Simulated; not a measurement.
# GeCl2 monolayer (1T): phonons and vibrational spectra, part 2 of 3

Wanted: phonon frequencies of GeCl2 monolayer (1T) and what follows from them.

DFT PBE, scalar-relativistic, plane waves, PAW; PAW set soft_1.

So far. Step 4 (Relaxing to small forces for the phonons): The largest force component left is 0.98 meV/Å, within the tolerances set.

**5. Zone-centre response**

The zone centre comes first: it holds the modes that light can see, as far as symmetry allows. The response to a homogeneous field gives the Born charges and the dielectric tensor, and its change with displacement the Raman tensors.

input.yaml reads:

```yaml
crystal:
  lattice:
    - [3.9388706285, 0.0, 0.0]
    - [-1.9694353142, 3.4111620265, 0.0]
    - [0.0, 0.0, 29.2]
  atoms:
    - { symbol: Ge, position: [0.0, 0.0, 0.3424657534] }
    - { symbol: Cl, position: [0.3333333333, 0.6666666667, 0.3928477718] }
    - { symbol: Cl, position: [0.6666666667, 0.3333333333, 0.2920837351] }
  periodic: [true, true, false]
kpoints:
  mp_grid: { grid: [9, 9, 1] }
hamiltonian:
  xc: pbe
  pseudopotentials: { kind: paw, paw: { folder: soft_1 } }
scf:
  occupations: { method: fixed }
output:
  eigenvalues: true
phonons:
  method: dfpt
  dielectric: true
  raman: true
```

Launch:

```
> dft run input.yaml --threads 8 --pin off --max-ram 16384MiB --backend cpu --events-out ev --progress --plain --runs-dir out
```

Numbers of over 12 decimals in the logs are rounded to 6 here.

Log:

```text
Warning: phonons.dielectric: true without phonons.rigid_motions: the static dielectric tensor ε⁰ will be withheld (ε∞, Z* and the rows of modes are given); for a crystal or a slab, whose only rigid motions are the translations, set phonons.rigid_motions: translations
Warning: crystal.symmetry: narrowed to the stabiliser of the run's FFT grids — unitary ops 12 → 6. A phonons.method: dfpt run fills in the rows of the dynamical matrix that it does not solve by its symmetry operations, which is exact only for operations that map its FFT grids onto themselves: filled in by any other, the frequencies could depend on the order in which like atoms are typed, or, by more than the grids' own error, on where the crystal sits among the grids' points. Excluded: 6 operations. The run can therefore solve more perturbations, solve them on more k-points, or both, and cost more. [rest of the remark cut]
[...]
Crystal: 3 atoms, lattice volume = 392.335 Å³
Basis set: ecut = 420 eV, 7789 PW (Γ), exchange–correlation on 54×54×400 points (8 copies of the dense FFT grid, shifted against one another)
Bands: 18, of which v1, the nominal top of the filled ones, is band 14 counted from 1 (13 counted from 0)
Symmetry: 12 space group operations
k-points: 25 of 81 (irreducible under 2 space group operations, time reversal used)
[...]
SCF iter   1: F=—  HF=-6456.735876 eV  |F-HF|=—  |Δ(HF+E_count)|=         —  Δρ=1.33e-2  dr2=1.59e0  ethr=3.10e-3  ⟨swp⟩=6.4  Hψ=2502  notcnv=0  defer=40
[...]
SCF iter  10: F=-6456.297938 eV  HF=-6456.297938 eV  |F-HF|=4.09e-11  |Δ(HF+E_count)|=  1.17e-10  Δρ=5.15e-8  dr2=6.17e-12  ethr=1.00e-12  ⟨swp⟩=23.6  Hψ=4753  notcnv=0
SCF 1 converged in 10 iterations: F = -6456.297938 eV  dr2 = 6.17e-12
[...]
NSCF: frozen V_eff on 2 k-points
DFPT response loops at Γ: preconditioner auto → none (the input reference at scf.mixing.eps_inf says where Resta's filter doesn't serve); β = 0.50; Broyden in place of MSR1
── the response to a field inside a basis, on 14×14×2 k-points: an SCF that follows is theirs, and a resumed run solves both again ──
Bands: 15, of which v1, the nominal top of the filled ones, is band 14 counted from 1 (13 counted from 0)
k-points: 105 of 392 (irreducible under 2 space group operations, time reversal used)
[...]
Eigensolver: Dense (105 Hₖ)
SCF iter   1: F=—  HF=-6456.292846 eV  |F-HF|=—  |Δ(HF+E_count)|=         —  Δρ=5.95e-5  dr2=2.70e-6  ethr=1.00e-1
[...]
SCF iter   6: F=-6456.292849 eV  HF=-6456.292849 eV  |F-HF|=5.00e-11  |Δ(HF+E_count)|=  5.07e-10  Δρ=1.06e-7  dr2=4.28e-11  ethr=2.11e-12
SCF 1 converged in 6 iterations: F = -6456.292849 eV  dr2 = 4.28e-11
[...]
SCF converged after 10 iterations
Free energy (F): -6456.297938 eV
[...]
Internal energy: -6456.297938 eV  (E = F + TS)
E sigma→0 (E₀):  -6456.297938 eV
Fermi energy:    -7.036514 eV
[...]
--- Band table (eV; the first three rows and the last of 25) ---
  k-point 0: bands = [... 10 lower, -8.7256, -8.7256, -8.6816, -7.6798, -4.4175, -3.0004, -3.0004, -0.4790]
  k-point 1: bands = [... 10 lower, -8.8970, -8.6699, -8.6232, -7.3987, -4.0733, -3.0804, -2.8748, -0.2683]
  k-point 2: bands = [... 10 lower, -9.2708, -8.6572, -8.6069, -7.2024, -3.6617, -2.7658, -2.5957, 0.0771]
  k-point 24: bands = [... 10 lower, -9.5013, -8.9374, -8.5735, -7.1089, -2.8137, -2.5896, -2.1553, 1.0963]
--- Phonons (Γ-DFPT): 6 representative perturbations + reference, on 25 of 81 k-points (Σ response iterations 28) ---
  ASR residual: 2.579e-5 → 0.000e0 eV/Å²; symmetrization residual: 4.148e-6 eV/Å²
  The last average, over the group as it would stand without the narrowing to the FFT grids, took up to 3.194e-6 eV/Å² of the zone centre's force constants
  ASR residual per site (eV/Å²): 2.35e-5 2.58e-5 2.40e-5
  Γ frequencies (cm⁻¹): -28.49 -28.49 0.00 0.00 0.00 148.53 148.53 189.14 246.53
  ε∞ (high-frequency dielectric tensor):
        1.846798     0.000000     0.000000
        0.000000     1.846798     0.000000
       -0.000000     0.000000     1.143466
  α∞ (the layer's polarisability for a field applied outside it; Å, Gaussian; ε∞ is over the cell's 29.200 Å):
        1.967673     0.000000     0.000000
        0.000000     1.967673     0.000000
       -0.000000     0.000000     0.333366
  ε⁰ (static dielectric tensor): not given — the deck does not say what the cell's rigid motions are, and on a molecule in a box or a wire the rigid rotations would enter the sum over the modes at Γ. For a crystal or a slab, whose only rigid motions are the translations, set phonons.rigid_motions: translations.
  Born effective charges Z* (e; rows j = field, columns β = displacement):
    site 0:
         4.21512    0.00000   -0.00000
         0.00000    4.21512    0.00000
        -0.00000    0.00000    0.46692
    site 1:
        -2.10756   -0.00000    0.00000
        -0.00000   -2.10756   -0.00000
         0.00000   -0.00000   -0.23346
    site 2:
        -2.10756   -0.00000    0.00000
        -0.00000   -2.10756   -0.00000
        -0.00000   -0.00000   -0.23346
  Z* charge neutrality: 4.196e-6 e pre-enforcement
  k-mesh period / interband length: 35.4 Å / 1.62 Å = 21.83 at k = (0.0000, 0.0000, 0.0000), direct gap 3.262 eV — 14 or more, which is no proof of convergence; an axis of the mesh has one division: compare the results on two meshes, or along an axis of vacuum in a longer cell
  Raman tensors (in the event stream and the table raman_tensors.tsv): an entry may err by 1.3e-2 Å², one of the second-order susceptibility by 4.6e-20 pm/V (basis, points and sum rule); their sum over the sites missed zero by 2.220e-16 Å² ahead of its enforcement
  optical modes at Γ without the LO–TO term, one row a degenerate level:
      ω (cm⁻¹)  modes    IR ((D/Å)²/amu)  static Raman (Å⁴/amu)  depolarisation
        -28.49      2            22.8503                 0.0000               —
        148.53      2             0.0000                20.5815           0.750
        189.14      1             0.0000                 3.5217           0.005
        246.53      1             0.1402                 0.0000               —
```

The job ended after 3.8 min (8 threads of Arm Neoverse V2, shared host; peak memory 4 GiB; 29 min of CPU time).

This step gave:

- sum-rule residual before enforcement: 2.58e-5 eV/Å²
- miss of the charge sum rule: 4.20e-6 e
- point group: -3m
- highest optical mode at the zone centre (no LO-TO term): 246.5 cm⁻¹
- lowest optical zone-centre mode: -28.49 cm⁻¹
- largest Born charge (third of the trace): 2.966 e

Without the LO-TO term. Patterns of degenerate modes are one choice out of their space. Modes at Γ, with each element's share of the kinetic energy (negative means imaginary):

```
mode  frequency (cm⁻¹)  symmetry  Ge %  Cl %
   1             -28.5        Eu    49    51
   2             -28.5        Eu    49    51
   3               0.0  acoustic    51    49
   4               0.0  acoustic    51    49
   5               0.0  acoustic    51    49
   6             148.5        Eg     0   100
   7             148.5        Eg     0   100
   8             189.1       A1g     0   100
   9             246.5       A2u    49    51
```

Displacements in mode 2 (-28.5 cm⁻¹), the largest set to 1:
```
Ge1  0.00  0.98  0.00
Cl2  0.00 -1.00  0.00
Cl3  0.00 -1.00  0.00
```

Displacements in mode 7 (148.5 cm⁻¹), the largest set to 1:
```
Ge1  0.00  0.00  0.00
Cl2 -0.11 -1.00  0.00
Cl3  0.11  1.00  0.00
```

High-frequency dielectric tensor, averaged over the cell of height 29.2 Å or as lengthened by the program, vacuum included. Tensor:

```
       x      y      z
x  1.847      0      0
y      0  1.847      0
z      0      0  1.143
```

Born charge (rows field, columns displacement) (e), principal values of the symmetric part by kind of site:

```
atom  atoms with these values    low  middle   high   mean
 Ge1                        1   0.47    4.22   4.22   2.97
 Cl2                        2  -2.11   -2.11  -0.23  -1.48
```

In full for Cl2:

```
-2.11  0.00  0.00
 0.00 -2.11  0.00
 0.00  0.00 -0.23
```

Transverse modes; imaginary modes are left out. Lines of the infrared spectrum (strongest = 100):

```
position (cm⁻¹)  label  relative intensity
            148     Eg                 0.0
            189    A1g                 0.0
            246    A2u                 100
```

Activity x (w_L - w)^4 (n + 1)/w, 532 nm, 300 K; imaginary modes are left out. Raman lines, with heights relative to the strongest:

```
position (cm⁻¹)  label  relative intensity
            148     Eg                 100
            189    A1g                  11
            246    A2u                 0.0
```

Before it was imposed, the acoustic sum rule was missed by 2.6e-5 eV/Å² and the charge sum rule by 4.2e-6 e. Small misses are needed for a sound result but don't prove that mesh and cutoff are converged. The lowest optical mode is imaginary, 28.5i cm⁻¹, so the energy falls along it.

**6. The dispersion**

Stability and thermal properties need the whole zone. Linear response on a 3×3×1 q mesh gives force constants as far as a supercell of that size would, and the tensors from the zone-centre run are typed in so that the long-range dipole term is interpolated apart.

input.yaml, the sections that differ from step 5:

```yaml
phonons:
  method: dfpt
  qmesh: [3, 3, 1]
  temperatures: { t_max: 1000, t_step: 50 }
  qpath:
    path:
      - [0.0, 0.0, 0.0]
      - [0.5, 0.0, 0.0]
      - [0.33333333, 0.33333333, 0.0]
      - [0.0, 0.0, 0.0]
    npoints: 10
  isolated: true
  non_analytic_term:
    high_frequency_dielectric_tensor: [[1.8468, 0.0, 0.0], [0.0, 1.8468, 0.0], [0.0, 0.0, 1.1435]]
    born_effective_charges:
      - { species: Ge, tensor: [[4.2151, 0.0, 0.0], [0.0, 4.2151, 0.0], [0.0, 0.0, 0.4669]] }
      - { species: Cl, tensor: [[-2.1076, 0.0, 0.0], [0.0, -2.1076, 0.0], [0.0, 0.0, -0.2335]] }
      - { species: Cl, tensor: [[-2.1076, 0.0, 0.0], [0.0, -2.1076, 0.0], [0.0, 0.0, -0.2335]] }
    source: "zone-centre run at this cell"
# crystal, kpoints, hamiltonian, scf, output: as in step 5
```

Log:

```text
Warning: phonons: the dynamical matrix that this run interpolates holds no multipole term above the dipole-dipole one, and a site of this crystal is no centre of inversion, so its interpolated transverse optical and acoustic branches and sound speeds can stay off near Gamma, and the density of states and the thermodynamics with them. What a run solves at a wave vector of phonons.qpoints, Gamma apart, where the deck admits one, is free of this, and under fd what a larger phonons.supercell samples
[...]
Crystal: 3 atoms, lattice volume = 392.335 Å³
Basis set: ecut = 420 eV, 7789 PW (Γ), exchange–correlation on 54×54×400 points (8 copies of the dense FFT grid, shifted against one another)
Bands: 18, of which v1, the nominal top of the filled ones, is band 14 counted from 1 (13 counted from 0)
Symmetry: 12 space group operations
k-points: 12 of 81 (irreducible under 6 space group operations, time reversal used)
[...]
SCF iter   1: F=—  HF=-6456.735860 eV  |F-HF|=—  |Δ(HF+E_count)|=         —  Δρ=1.33e-2  dr2=1.59e0  ethr=3.10e-3  ⟨swp⟩=6.3  Hψ=1185  notcnv=0  defer=19
[...]
SCF iter  11: F=-6456.297938 eV  HF=-6456.297938 eV  |F-HF|=3.64e-12  |Δ(HF+E_count)|=  1.46e-11  Δρ=9.49e-9  dr2=2.59e-13  ethr=1.00e-12  ⟨swp⟩=20.9  Hψ=2139  notcnv=0
SCF 1 converged in 11 iterations: F = -6456.297938 eV  dr2 = 2.59e-13
[...]
DFPT response loops at q = (0, 0, 0) (fractional): preconditioner auto → none (the input reference at scf.mixing.eps_inf says where Resta's filter doesn't serve); β = 0.50; Broyden in place of MSR1
[...]
SCF converged after 11 iterations
Free energy (F): -6456.297938 eV
[...]
Internal energy: -6456.297938 eV  (E = F + TS)
E sigma→0 (E₀):  -6456.297938 eV
Fermi energy:    -7.036514 eV
[...]
--- Band table (eV; the first three rows and the last of 12) ---
  k-point 0: bands = [... 10 lower, -8.7256, -8.7256, -8.6816, -7.6798, -4.4175, -3.0004, -3.0004, -0.4790]
  k-point 1: bands = [... 10 lower, -8.8970, -8.6699, -8.6232, -7.3987, -4.0733, -3.0804, -2.8748, -0.2683]
  k-point 2: bands = [... 10 lower, -9.2708, -8.6572, -8.6069, -7.2024, -3.6617, -2.7658, -2.5957, 0.0771]
  k-point 11: bands = [... 10 lower, -10.0854, -8.7391, -8.7391, -7.0365, -2.3844, -2.3844, -2.0307, 1.6787]
--- Phonons (Γ-DFPT): 6 representative perturbations + reference (Σ response iterations 27) ---
  ASR residual: 1.687e-5 → 0.000e0 eV/Å²; symmetrization residual: 5.921e-6 eV/Å²
[...]
ASR residual per site (eV/Å²): 1.69e-5 1.21e-5 6.60e-6
  Γ frequencies (cm⁻¹): -28.49 -28.49 0.00 0.00 0.00 148.53 148.53 189.14 246.53
--- Phonons (arbitrary-q DFPT): 3 irreducible q on the 3×3×1 mesh ---
  q = [0.0000, 0.0000, 0.0000] (star 1, of the zone-centre solve; hermiticity 1.48e-6, symmetrization 7.71e-11, taken by the last average 3.57e-7): -28.49 -28.49 -0.00 -0.00 0.00 148.53 148.53 189.14 246.53
  q = [0.0000, 0.3333, 0.0000] (star 6, 9 solved perturbations on 45 of 81 k-point pairs; hermiticity 1.37e-6, symmetrization 5.03e-10, taken by the last average 1.72e-6): -69.28 -8.11 62.27 62.61 97.91 140.03 174.94 185.52 221.41
  q = [0.3333, 0.3333, 0.0000] (star 2, 6 solved perturbations in 192 linear systems a pass and spin channel, the states on 45 of 81 k-point pairs; hermiticity 1.49e-6, symmetrization 9.37e-7, taken by the last average 1.22e-6): -86.40 59.22 101.62 101.62 108.57 108.57 170.91 170.91 189.04
  sum rule: each row above includes the acoustic sum rule's correction from the zone centre's row sums; it moved no ω² by more than (0.31 cm⁻¹)²
  mesh force constants: q→R imaginary residual 0.00e0; ASR residual 1.687e-5 → 0.000e0 eV/Å²; symmetrization residual 3.109e-15 eV/Å²
  interpolated dispersion: 31 rows × 9 modes
  density of states and harmonic sums: on the 18×18×1 q-mesh, interpolated from the force constants of a 3×3×1 supercell (with the dipole–dipole term of supplied tensors)
  largest difference from the sums on the solved wave vectors: F 2.19e-1 eV, S 2.91e-4 and C_V 7.15e-5 eV/K
  zero-point energy: 0.060398 eV/cell   skipped modes (ω ≤ 0): 51, of them read as no rigid motion or as one in doubt: 48 (1.272e0 modes/cell left out, lowest -91.22 cm⁻¹)   left out of the sums: 1.42e-1 of the cell's modes: C_V's classical limit lies that fraction below 3 k_B per atom; for a crystal, a wire or a layer, F and S can be off by more, and a phonons.interpolated_qmesh denser along its periods is the remedy for the sampling
```

Elapsed: 75 s, on 8 threads; peak memory 1.6 GiB.

Numbers from this step:

```yaml
sum_rule_residual_before_enforcement: 1.69e-5 eV/Å²
lowest_frequency_on_the_path: -91.22 cm⁻¹
highest_frequency_on_the_path_or_at_a_solved_wavevector: 246.5 cm⁻¹
lowest_mode_on_the_q_mesh_acoustic_modes_at_gamma_apart: -86.4 cm⁻¹
```

Frequencies (cm⁻¹) solved at each irreducible wavevector; negative means imaginary. Frequencies by wavevector, by row:

```
q in reciprocal lattice units  star  mode 1  mode 2  mode 3  mode 4  mode 5  mode 6  mode 7  mode 8  mode 9
                        0 0 0     1   -28.5   -28.5       0       0       0   148.5   148.5   189.1   246.5
                   0 0.3333 0     6   -69.3    -8.1    62.3    62.6    97.9     140   174.9   185.5   221.4
              0.3333 0.3333 0     2   -86.4    59.2   101.6   101.6   108.6   108.6   170.9   170.9     189
```

Interpolated from a 3×3×1 q mesh, with the LO-TO term (at Γ the limit along the path; where Γ stands inside the path, tables give the limit on arrival). The phonon branches at the labelled points (cm⁻¹):

```
  point  branch 1  branch 2  branch 3  branch 4  branch 5  branch 6  branch 7  branch 8  branch 9
      Γ       -28       -28         0         0         0       148       148       189       246
halfway       -48        40        50        70       101       141       183       198       224
      M       -91       -79        43        74       116       140       154       207       215
halfway       -81        16        51        84       113       128       157       198       200
      K       -86        59       102       102       109       109       171       171       189
halfway       -16        42        60        83        95       123       181       194       214
      Γ       -28       -28         0         0         0       148       148       189       246
```

The phonon branches as a text plot (rows in cm⁻¹):

```
    239 |*****                                             ******
    225 |     ************                            *****
    211 |   ******        *********               *******  **
    197 |         **    ****    ********     *****  **
    183 |***************             ****************************
    169 |             **              ************
    155 |*              **************                       ****
    141 | ************************                       *******
    127 |                         ****              *******
    113 |       **      ****************************  ***
     99 |         **  **             ********     ****
     85 |           **            *** **     *********
     71 |         ****************   *            **  ***
     57 |       **********         ************     **
     42 |     ******      *********            ************
     28 |   ****    **                                   ****
     14 | ****                     *                         ***
      0 |*                                                      *
    -14 |                                           *****
    -28 |*******      **                          **     ********
    -42 |       ****
    -56 |           **  **        *            ***
    -70 |             **  **    **           **
    -84 |               *********************
         Γ                   M           K                      Γ
```

[end of part 2 of 3]

[Logs are printed without paths, hosts, clocks, repeated set-up lines and the standing remarks that a program may print on its own settings, such as how far it seeks lower states.]

[Hosts, paths, dates, database ids (printed as entryN), source tags and the programs' standing remarks are cut or masked in the printed files.]
